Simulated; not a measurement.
# Lattice dynamics of BaAlPb (built on the sites of a database entry of BaAlGe)

Wanted: phonon frequencies of BaAlPb (built on the sites of a database entry of BaAlGe) and what follows from them.

Method: DFT PBEsol, scalar-relativistic, plane waves, PAW.

The structure was built from a prototype and need not be the compound's stable phase.

**1. Starting point**

It takes space group P-6m2 (No. 187, hexagonal). Conventional cell: a = 4.468 Å, b = 4.468 Å, c = 5.366 Å, α = 90.00°, β = 90.00°, γ = 120.00°. Ba has 6 Al at 3.72 Å and 6 Pb at 3.72 Å nearest. Al has 3 Pb at 2.58 Å and 6 Ba at 3.72 Å nearest. Nearest to Pb lie 3 Al at 2.58 Å and 6 Ba at 3.72 Å. Farther neighbours are not listed.

Coordinates:

```cif
data_structure
_symmetry_space_group_name_H-M 'P 1'
_symmetry_Int_Tables_number 1
_cell_length_a 4.4679
_cell_length_b 4.4679
_cell_length_c 5.3662
_cell_angle_alpha 90.000
_cell_angle_beta 90.000
_cell_angle_gamma 120.000
_cell_volume 92.77
loop_
_atom_site_label
_atom_site_type_symbol
_atom_site_fract_x
_atom_site_fract_y
_atom_site_fract_z
_atom_site_occupancy
Ba1 Ba 0.00000 0.00000 0.00000 1
Al2 Al 0.66667 0.33333 0.50000 1
Pb3 Pb 0.33333 0.66667 0.50000 1
```

**2. Bringing the structure to rest**

Harmonic phonons are second derivatives at a point where the forces vanish, and they are wanted at zero stress, so atoms and cell are relaxed first.

input.yaml reads:

```yaml
crystal:
  lattice:
    - [4.46791, 0.0, 0.0]
    - [-2.23395, 3.86932, 0.0]
    - [0.0, 0.0, 5.36624]
  atoms:
    - { symbol: Ba, position: [0.0, 0.0, 0.0] }
    - { symbol: Al, position: [0.66666667, 0.33333333, 0.5] }
    - { symbol: Pb, position: [0.33333333, 0.66666667, 0.5] }
kpoints:
  mp_grid: { grid: [9, 9, 8] }
hamiltonian:
  xc: pbesol
scf:
  occupations: { method: gaussian, width: 0.1 }
output:
  forces: true
  stress: true
  eigenvalues: true
relax:
  adjacent_minimum: "off"
  f_tol: 0.005
  max_steps: 80
  cell: { stress_tol: 0.05 }
```

Command:

```
> dft run input.yaml --threads 8 --pin off --max-ram 14336MiB --backend cpu --events-out ev --progress --plain --runs-dir out
```

Numbers of over 12 decimals in the logs are rounded to 6 here.

The program printed:

```text
Engine: dft, x86_64-unknown-linux-gnu
Pseudopotentials: kind: paw
Pseudopotential: Ba, paw, valence charge 10, recommended cutoff 420 eV (normal), Ba.paw
Pseudopotential: Al, paw, valence charge 3, recommended cutoff 420 eV (normal), Al.paw
Pseudopotential: Pb, paw, valence charge 14, recommended cutoff 420 eV (normal), Pb.paw
Functional definition: PBEsol
  exchange = pbesol_x
  correlation = pbesol_c
Crystal: 3 atoms, lattice volume = 92.770 Å³
Basis set: ecut = 420 eV, 1847 PW (Γ), exchange–correlation on 60×60×72 points (8 copies of the dense FFT grid, shifted against one another)
Bands: 18, of which v1, the nominal top of the filled ones, is band 14 counted from 1 (13 counted from 0)
Symmetry: 12 space group operations
Space group: P-6m2 (ITA 187), of the structure as read, at distance tolerance 4.5e-5 Å
k-points: 60 of 648 (time reversal used)
Non-local potential: Ba, projectors of the file, l = 0: 3, l = 1: 2, l = 2: 2, l = 3: 2
Non-local potential: Al, projectors of the file, l = 0: 2, l = 1: 2, l = 2: 1
Non-local potential: Pb, projectors of the file, l = 0: 2, l = 1: 2, l = 2: 2, l = 3: 2
PAW form: soft (Blöchl's): semilocal exchange-correlation on the pseudo side does not see the compensation charge
PAW frozen core: Ba, regenerated for the run's functional, and the local potential with it (the file was generated under x = pbe(κ = 0.804, μ = 0.219515), c = pbe(β = 0.066725))
PAW frozen core: Al, regenerated for the run's functional, and the local potential with it (the file was generated under x = pbe(κ = 0.804, μ = 0.219515), c = pbe(β = 0.066725))
PAW frozen core: Pb, regenerated for the run's functional, and the local potential with it (the file was generated under x = pbe(κ = 0.804, μ = 0.219515), c = pbe(β = 0.066725))
PAW one-centre angular grid: Ba, 194 points (default); XC on 64 Gauss nodes
PAW one-centre angular grid: Al, 110 points (default); XC on 64 Gauss nodes
PAW one-centre angular grid: Pb, 590 points (default); XC on 64 Gauss nodes
Initial density: superposition of atomic densities (neutral atoms: chi_scale 0, normalization atom), corrected by the library's trained network
Initial wavefunctions: pseudopotential atomic-orbital guess
Functional: x = pbesol(κ = 0.804, μ = 0.123457), c = pbesol(β = 0.046)
SCF iter   1: F=—  HF=-18142.905853 eV  |F-HF|=—  |Δ(HF+E_count)|=         —  Δρ=2.99e-3  dr2=2.66e-2  ethr=1.77e-3  ⟨swp⟩=7.9  Hψ=7098  notcnv=0
preconditioner: auto → Kerker (q_TF=auto, 2.221 Å⁻¹)  [metal: Δε(μ)=0.078 eV  Ē_g=13.704 eV  σ=0.100 eV  W_gap=0.42  n_scr=20 (ndim 8)  ℏωp=19.3 eV  f_vac=0.000  D(μ)=1.26/eV (n_scr^D=2)]
SCF iter   2: F=—  HF=-18142.900310 eV  |F-HF|=—  |Δ(HF+E_count)|=   5.54e-3  Δρ=2.11e-3  dr2=1.50e-2  ethr=9.87e-5  ⟨swp⟩=1.1  Hψ=1569  notcnv=0  defer=1
SCF iter   3: F=—  HF=-18142.896174 eV  |F-HF|=—  |Δ(HF+E_count)|=   4.14e-3  Δρ=7.11e-4  dr2=5.86e-4  ethr=5.56e-5  ⟨swp⟩=2.1  Hψ=1399  notcnv=0  defer=1
SCF iter   4: F=—  HF=-18142.896045 eV  |F-HF|=—  |Δ(HF+E_count)|=   1.30e-4  Δρ=2.25e-4  dr2=1.48e-4  ethr=2.17e-6  ⟨swp⟩=2.0  Hψ=1639  notcnv=0  defer=1
SCF iter   5: F=—  HF=-18142.896010 eV  |F-HF|=—  |Δ(HF+E_count)|=   3.44e-5  Δρ=8.26e-5  dr2=1.37e-5  ethr=5.48e-7  ⟨swp⟩=2.0  Hψ=1334  notcnv=0  defer=1
SCF iter   6: F=—  HF=-18142.896004 eV  |F-HF|=—  |Δ(HF+E_count)|=   5.73e-6  Δρ=1.56e-5  dr2=5.33e-7  ethr=5.07e-8  ⟨swp⟩=2.5  Hψ=1471  notcnv=0  defer=3
SCF iter   7: F=-18142.896004 eV  HF=-18142.896004 eV  |F-HF|=1.40e-8  |Δ(HF+E_count)|=   8.88e-9  Δρ=7.16e-6  dr2=5.98e-8  ethr=3.70e-10  ⟨swp⟩=7.8  Hψ=6409  notcnv=0
SCF 1 converged in 7 iterations: F = -18142.896004 eV  dr2 = 5.98e-8
  greatest PAW one-centre occupation: 0.975 electrons in one spin orbital (limit 2), on the Pb atom at site 2 (counted from 0), in its partial waves of l = 2
relax step   1: F+E_penalty+E_count = -18142.89600446 eV  Δ(F+E_penalty+E_count) = +0.000e0 eV  max|allowed force component| = 1.796e-16 eV/Å  Δτ_max = 0.0000 Å  P = +3.713 GPa  Ω = 92.770 Å³  (7 SCF iters, dr2 threshold 1.00e-7 eV, accepted)
Crystal: 3 atoms, lattice volume = 98.397 Å³
Basis set: ecut = 420 eV, 1907 PW (Γ), exchange–correlation on 60×60×72 points (8 copies of the dense FFT grid, shifted against one another)
Initial density: handed on by an earlier stage of this run
Initial wavefunctions: those handed on with the density
iter 1 solved again at ethr=6.32e-5 eV; its pass at ethr=3.10e-3 eV (dr2=1.71e-2 eV) is discarded
SCF iter   1: F=—  HF=-18143.107885 eV  |F-HF|=—  |Δ(HF+E_count)|=         —  Δρ=4.03e-3  dr2=1.79e-2  ethr=6.32e-5  ⟨swp⟩=2.0  Hψ=9375  notcnv=0
preconditioner: auto → Kerker (q_TF=auto, 2.199 Å⁻¹)  [metal: Δε(μ)=0.055 eV  Ē_g=13.711 eV  σ=0.100 eV  W_gap=0.29  n_scr=20 (ndim 8)  ℏωp=18.7 eV  f_vac=0.000  D(μ)=1.53/eV (n_scr^D=8)]
SCF iter   2: F=—  HF=-18143.103952 eV  |F-HF|=—  |Δ(HF+E_count)|=   3.93e-3  Δρ=2.42e-3  dr2=5.96e-3  ethr=6.32e-5  ⟨swp⟩=1.8  Hψ=1632  notcnv=0
SCF iter   3: F=—  HF=-18143.103269 eV  |F-HF|=—  |Δ(HF+E_count)|=   6.83e-4  Δρ=4.84e-4  dr2=2.72e-4  ethr=2.21e-5  ⟨swp⟩=2.6  Hψ=1892  notcnv=0
SCF iter   4: F=—  HF=-18143.103316 eV  |F-HF|=—  |Δ(HF+E_count)|=   4.69e-5  Δρ=1.44e-4  dr2=2.74e-5  ethr=1.01e-6  ⟨swp⟩=2.3  Hψ=1944  notcnv=0
SCF iter   5: F=—  HF=-18143.103316 eV  |F-HF|=—  |Δ(HF+E_count)|=   1.59e-7  Δρ=4.62e-5  dr2=3.49e-6  ethr=1.01e-7  ⟨swp⟩=2.1  Hψ=1799  notcnv=0
SCF iter   6: F=-18143.103316 eV  HF=-18143.103316 eV  |F-HF|=1.94e-8  |Δ(HF+E_count)|=   2.92e-7  Δρ=9.88e-6  dr2=1.90e-7  ethr=1.11e-9  ⟨swp⟩=7.0  Hψ=8013  notcnv=0
SCF 2 converged in 6 iterations: F = -18143.103316 eV  dr2 = 1.90e-7
  greatest PAW one-centre occupation: 0.976 electrons in one spin orbital (limit 2), on the Pb atom at site 2 (counted from 0), in its partial waves of l = 2
relax step   2: F+E_penalty+E_count = -18143.10331602 eV  Δ(F+E_penalty+E_count) = -2.073e-1 eV  max|allowed force component| = 8.558e-17 eV/Å  Δτ_max = 0.0000 Å  P = -0.017 GPa  Ω = 98.397 Å³  energy of the carried Pulay correction = -5.414e-4 eV  (6 SCF iters, dr2 threshold 3.00e-7 eV, accepted)
Crystal: 3 atoms, lattice volume = 97.944 Å³
iter 1 solved again at ethr=5.15e-6 eV; its pass at ethr=3.10e-3 eV (dr2=1.39e-3 eV) is discarded
SCF iter   1: F=—  HF=-18143.111707 eV  |F-HF|=—  |Δ(HF+E_count)|=         —  Δρ=7.70e-4  dr2=1.28e-3  ethr=5.15e-6  ⟨swp⟩=3.0  Hψ=8938  notcnv=0
preconditioner: auto → Kerker (q_TF=auto, 2.201 Å⁻¹)  [metal: Δε(μ)=0.046 eV  Ē_g=13.637 eV  σ=0.100 eV  W_gap=0.24  n_scr=20 (ndim 8)  ℏωp=18.8 eV  f_vac=0.000  D(μ)=1.60/eV (n_scr^D=8)]
SCF iter   2: F=—  HF=-18143.111486 eV  |F-HF|=—  |Δ(HF+E_count)|=   2.21e-4  Δρ=5.03e-4  dr2=6.34e-4  ethr=4.75e-6  ⟨swp⟩=1.1  Hψ=1084  notcnv=0
SCF iter   3: F=—  HF=-18143.111304 eV  |F-HF|=—  |Δ(HF+E_count)|=   1.82e-4  Δρ=8.84e-5  dr2=6.69e-6  ethr=2.35e-6  ⟨swp⟩=2.0  Hψ=1558  notcnv=0
SCF iter   4: F=—  HF=-18143.111351 eV  |F-HF|=—  |Δ(HF+E_count)|=   4.69e-5  Δρ=2.39e-5  dr2=1.83e-6  ethr=2.48e-8  ⟨swp⟩=2.4  Hψ=1969  notcnv=0
SCF iter   5: F=-18143.111350 eV  HF=-18143.111350 eV  |F-HF|=2.80e-10  |Δ(HF+E_count)|=   4.04e-7  Δρ=5.97e-6  dr2=2.90e-8  ethr=1.11e-9  ⟨swp⟩=7.8  Hψ=8078  notcnv=0
SCF 3 converged in 5 iterations: F = -18143.111350 eV  dr2 = 2.90e-8
relax step   3: F+E_penalty+E_count = -18143.11135048 eV  Δ(F+E_penalty+E_count) = -8.034e-3 eV  max|allowed force component| = 1.276e-16 eV/Å  Δτ_max = 0.0000 Å  P = -0.077 GPa  Ω = 97.944 Å³  energy of the carried Pulay correction = -4.952e-4 eV  (5 SCF iters, dr2 threshold 3.00e-7 eV, accepted)
[...]
relax step   4: F+E_penalty+E_count = -18143.11216157 eV  Δ(F+E_penalty+E_count) = -8.111e-4 eV  max|allowed force component| = 1.002e-16 eV/Å  Δτ_max = 0.0000 Å  P = -0.012 GPa  Ω = 97.546 Å³  energy of the carried Pulay correction = -4.559e-4 eV  (5 SCF iters, dr2 threshold 2.51e-7 eV, accepted)
Basis set: ecut = 420 eV, 1907 PW (Γ), exchange–correlation on 64×64×72 points (8 copies of the dense FFT grid, shifted against one another)
Initial wavefunctions: pseudopotential atomic-orbital guess (no wavefunctions were taken with the density)
iter 1 solved again at ethr=6.40e-7 eV; its pass at ethr=3.10e-3 eV (dr2=1.73e-4 eV) is discarded
SCF iter   1: F=—  HF=-18143.113195 eV  |F-HF|=—  |Δ(HF+E_count)|=         —  Δρ=6.98e-5  dr2=6.62e-7  ethr=6.40e-7  ⟨swp⟩=3.2  Hψ=9625  notcnv=0
preconditioner: auto → Kerker (q_TF=auto, 2.203 Å⁻¹)  [metal: Δε(μ)=0.024 eV  Ē_g=13.649 eV  σ=0.100 eV  W_gap=0.13  n_scr=20 (ndim 8)  ℏωp=18.8 eV  f_vac=0.000  D(μ)=1.63/eV (n_scr^D=8)]
SCF iter   2: F=—  HF=-18143.113203 eV  |F-HF|=—  |Δ(HF+E_count)|=   7.99e-6  Δρ=3.63e-5  dr2=1.66e-7  ethr=2.45e-9  ⟨swp⟩=2.0  Hψ=1853  notcnv=0
SCF iter   3: F=—  HF=-18143.113204 eV  |F-HF|=—  |Δ(HF+E_count)|=   6.53e-7  Δρ=4.31e-6  dr2=5.40e-9  ethr=6.13e-10  ⟨swp⟩=2.9  Hψ=1918  notcnv=0
SCF iter   4: F=—  HF=-18143.113204 eV  |F-HF|=—  |Δ(HF+E_count)|=   7.82e-9  Δρ=5.57e-7  dr2=7.83e-10  ethr=2.00e-11  ⟨swp⟩=2.9  Hψ=1757  notcnv=0
SCF iter   5: F=—  HF=-18143.113204 eV  |F-HF|=—  |Δ(HF+E_count)|=  1.35e-10  Δρ=1.48e-7  dr2=5.41e-11  ethr=2.90e-12  ⟨swp⟩=2.6  Hψ=1638  notcnv=0
SCF iter   6: F=-18143.113204 eV  HF=-18143.113204 eV  |F-HF|=3.64e-12  |Δ(HF+E_count)|=  1.09e-11  Δρ=2.93e-8  dr2=1.16e-12  ethr=1.00e-12  ⟨swp⟩=6.9  Hψ=6105  notcnv=0
SCF 5 converged in 6 iterations: F = -18143.113204 eV  dr2 = 1.16e-12
relax step   5: F+E_penalty+E_count = -18143.11320380 eV  Δ(F+E_penalty+E_count) = -1.042e-3 eV  max|allowed force component| = 1.068e-16 eV/Å  Δτ_max = 0.0000 Å  P = -0.001 GPa  Ω = 97.546 Å³  stress off target by 1.72e-2 GPa  SCF on the basis re-selected at this cell (its energy is not comparable with the rows above)  (6 SCF iters)
basis re-selected at this cell: Δ(F+E_penalty+E_count) = -1.042e-3 eV, ΔP = +0.011 GPa vs the last step (what re-selecting the basis moved, of the pressure what is left beyond the Pulay correction that the steps carried, after the strain that the cell walked since its last selection, with what the two solves' SCF thresholds leave and, on support functions, any second-order correction that the steps lacked; it is no measure of the basis error at this ecutwfc). The dense FFT grid was sized anew with the basis: this SCF ran on 32×32×36 points, the steps before it on 30×30×36, so part of this shift can come from that change (see relax.cell in the input reference). [rest of the remark cut]
SCF converged after 6 iterations
Free energy (F): -18143.113204 eV
Harris-Foulkes:  -18143.113204 eV  (|F-HF|=3.64e-12)
Internal energy: -18143.105058 eV  (E = F + TS)
E sigma→0 (E₀):  -18143.109131 eV
Entropy (-TS):   -0.008145 eV (-2.715 meV/atom)
Fermi energy:    8.323786 eV
--- Per-component energies (eV) ---
  E_band       = -114.000780
  E_kinetic    = 482.751346
  E_local      = -1630.395740  (includes V_loc(G=0)·N_el)
  E_nonlocal   = 420.417631
  E_hartree    = 646.207265
  E_xc         = -423.750462
  E_vxc        = -295.921953  (∫ρ·V_xc dr)
  E_paw        = -15855.042831  (= ΣΔE_a)
  E_vpaw       = -383.266636  (= ΣTr[D̂ρ^β])
  E_aug_tail   = 0.000043  (compensation charges beyond the density's cutoff)
  E_ewald      = -1783.524998
  E_core_change = 0.232689  (= ΣΔE_core)
  E_smearing   = -0.008145  (= −TS)
  E_closure    = -0.000000  (closes the sum)
  Σ components = -18143.113204   (vs F -18143.113204, Δ=0.00e0)
--- Forces (eV/Å), atoms counted from 1 ---
  atom   1  Ba     0.00000000    -0.00000000     0.00000000
  atom   2  Al    -0.00000000     0.00000000     0.00000000
  atom   3  Pb     0.00000000    -0.00000000     0.00000000
  max |Σ_I F_I| component: 1.24e-16 eV/Å
--- Stress (GPa, compression-positive) ---
        0.006650      -0.000000       0.000000
       -0.000000       0.006650       0.000000
        0.000000       0.000000      -0.017181
  P = ⅓ Tr σ = -0.0013 GPa (-0.013 kbar)
--- Band table (eV; the first three rows and the last of 60) ---
  k-point 0: bands = [... 10 lower, 7.0882, 7.1621, 7.1621, 7.3046, 8.4671, 10.8542, 10.8542, 11.6060]
  k-point 1: bands = [... 10 lower, 6.5710, 7.2131, 7.2131, 7.3432, 8.9511, 10.3581, 10.3581, 11.7547]
  k-point 2: bands = [... 10 lower, 5.7767, 7.3477, 7.3477, 7.4622, 9.7511, 9.8113, 9.8113, 11.1316]
  k-point 59: bands = [... 10 lower, 2.7310, 5.5956, 7.2184, 7.8002, 10.8180, 11.1337, 11.8683, 12.4775]
--- Relaxed structure (4 steps of the walk, 4 accepted, 1 SCFs on fresh bases) ---
  F+E_penalty+E_count = -18143.11320380 eV   max|allowed force component| = 1.068e-16 eV/Å   (the final SCF, on the basis selected at the relaxed cell)
  cell:  # Å, volume = 97.5464 Å³
    - [4.721050, -3.0503086204628707e-6, 0.0]
    - [-2.360522, 4.088551, 0.0]
    - [0.0, 0.0, 5.053630]
  atoms:
    - { symbol: Ba, position: [0, 0, 0.0] }
    - { symbol: Al, position: [0.666667, 0.333333, 0.500000] }
    - { symbol: Pb, position: [0.333333, 0.666667, 0.500000] }
```

Elapsed: 5.5 s, on 8 threads of Intel Xeon 6975P-C (Granite Rapids), shared host; peak memory 0.58 GiB.

The steps of the relaxation:

```
step  energy less that of the first step (eV)  largest force component (eV/Å)  pressure (GPa)  volume (Å³)
   1                                   0.0000                          0.0000            3.71        92.77
   2                                  -0.2073                          0.0000           -0.02        98.40
   3                                  -0.2153                          0.0000           -0.08        97.94
   4                                  -0.2162                          0.0000           -0.01        97.55
  5*                                  -0.2172                          0.0000            0.00        97.55
```

Relaxation steps marked * repeat the geometry before them on a plane-wave basis chosen anew for their cell, so energy and pressure can jump there.

The run keeps the 12 symmetry operations that it works with, so distortions that break them were not tested.

```
conventional cell, symmetrised  before  after  change
                         a (Å)   4.468  4.721  +5.7 %
                         b (Å)   4.468  4.721  +5.7 %
                         c (Å)   5.366  5.054  -5.8 %
              volume (Å³/atom)   30.92  32.52  +5.1 %
```

The relaxed structure:

```cif
data_structure
_symmetry_space_group_name_H-M 'P 1'
_symmetry_Int_Tables_number 1
_cell_length_a 4.7211
_cell_length_b 4.7211
_cell_length_c 5.0536
_cell_angle_alpha 90.000
_cell_angle_beta 90.000
_cell_angle_gamma 120.000
_cell_volume 97.55
loop_
_atom_site_label
_atom_site_type_symbol
_atom_site_fract_x
_atom_site_fract_y
_atom_site_fract_z
_atom_site_occupancy
Ba1 Ba 0.00000 0.00000 0.00000 1
Al2 Al 0.66667 0.33333 0.50000 1
Pb3 Pb 0.33333 0.66667 0.50000 1
```

This step gave:

```yaml
pressure: -0.001293 GPa
volume_per_atom: 32.52 Å³
gap_on_the_k_mesh: 0 eV
```

In this step the volume went from 30.92 to 32.52 Å³/atom.

**3. Relaxing to small forces for the phonons**

Phonons need a cell at rest on their own settings, so the relaxation is repeated with tight tolerances on forces and stress on the k mesh and occupations of the first response run.

input.yaml reads:

```yaml
crystal:
  lattice:
    - [4.7210502334, -3.0503e-06, 0.0]
    - [-2.3605224751, 4.0885509598, 0.0]
    - [0.0, 0.0, 5.0536299957]
  atoms:
    - { symbol: Ba, position: [0.0, 0.0, 0.0] }
    - { symbol: Al, position: [0.6666666667, 0.3333333333, 0.5] }
    - { symbol: Pb, position: [0.3333333333, 0.6666666667, 0.5] }
kpoints:
  mp_grid: { grid: [10, 10, 8] }
hamiltonian:
  xc: pbesol
scf:
  occupations: { method: methfessel_paxton, width: 0.15 }
output:
  forces: true
  stress: true
  eigenvalues: true
relax:
  adjacent_minimum: "off"
  f_tol: 0.001
  max_steps: 60
  cell: { stress_tol: 0.01 }
```

The program printed:

```text
[...]
Crystal: 3 atoms, lattice volume = 97.546 Å³
Basis set: ecut = 420 eV, 1907 PW (Γ), exchange–correlation on 64×64×72 points (8 copies of the dense FFT grid, shifted against one another)
Bands: 18, of which v1, the nominal top of the filled ones, is band 14 counted from 1 (13 counted from 0)
Symmetry: 12 space group operations
[...]
k-points: 70 of 800 (time reversal used)
[...]
--- Relaxed structure (3 steps of the walk, 3 accepted, 1 SCFs on fresh bases) ---
[...]
cell:  # Å, volume = 97.4304 Å³
    - [4.722008, -3.0508971431379264e-6, 0.0]
    - [-2.361001, 4.089380, 0.0]
    - [0.0, 0.0, 5.045571]
  atoms:
    - { symbol: Ba, position: [0, 0, 0.0] }
    - { symbol: Al, position: [0.666667, 0.333333, 0.5] }
    - { symbol: Pb, position: [0.333333, 0.666667, 0.5] }
[key lines of the parts left out:]
SCF converged after 5 iterations
Free energy (F): -18143.105923 eV
Fermi energy:    8.304434 eV
P = ⅓ Tr σ = -0.0006 GPa (-0.006 kbar)
```

Run time: 4.5 s. Hardware: 8 threads; peak memory 0.6 GiB; 32 s of CPU time.

Relaxation path:

```
step  energy less that of the first step (eV)  largest force component (eV/Å)  pressure (GPa)  volume (Å³)
   1                                   0.0000                          0.0000           -0.03        97.55
   2                                   0.0000                          0.0000           -0.01        97.47
   3                                   0.0000                          0.0000            0.00        97.43
  4*                                   0.0000                          0.0000            0.00        97.43
```

Relaxation steps marked * repeat the geometry before them on a plane-wave basis chosen anew for their cell, so energy and pressure can jump there.

Forces are held to the 12 operations that the run works with; a distortion that breaks them can't arise in this run.

```
conventional cell, symmetrised  before  after  change
                         a (Å)   4.721  4.722  +0.0 %
                         b (Å)   4.721  4.722  +0.0 %
                         c (Å)   5.054  5.046  -0.2 %
              volume (Å³/atom)   32.52  32.48  -0.1 %
```

Final coordinates:

```
Ba Al Pb
1.0
     4.72201    0.00000    0.00000
    -2.36100    4.08938    0.00000
     0.00000    0.00000    5.04557
Ba Al Pb
1 1 1
Direct
  0.00000 0.00000 0.00000
  0.66667 0.33333 0.50000
  0.33333 0.66667 0.50000
```

This step gave:

```yaml
pressure: -5.71e-4 GPa
volume_per_atom: 32.48 Å³
```

The forces vanish by symmetry and the pressure is -0.001 GPa, within the tolerances set. The cell now holds 32.48 Å³/atom.

(Continued in part 2 of 3.)

[Logs are printed without paths, hosts, clocks, repeated set-up lines and the standing remarks that a program may print on its own settings, such as how far it seeks lower states.]

[Hosts, paths, dates, database ids (printed as entryN), source tags and the programs' standing remarks are cut or masked in the printed files.]
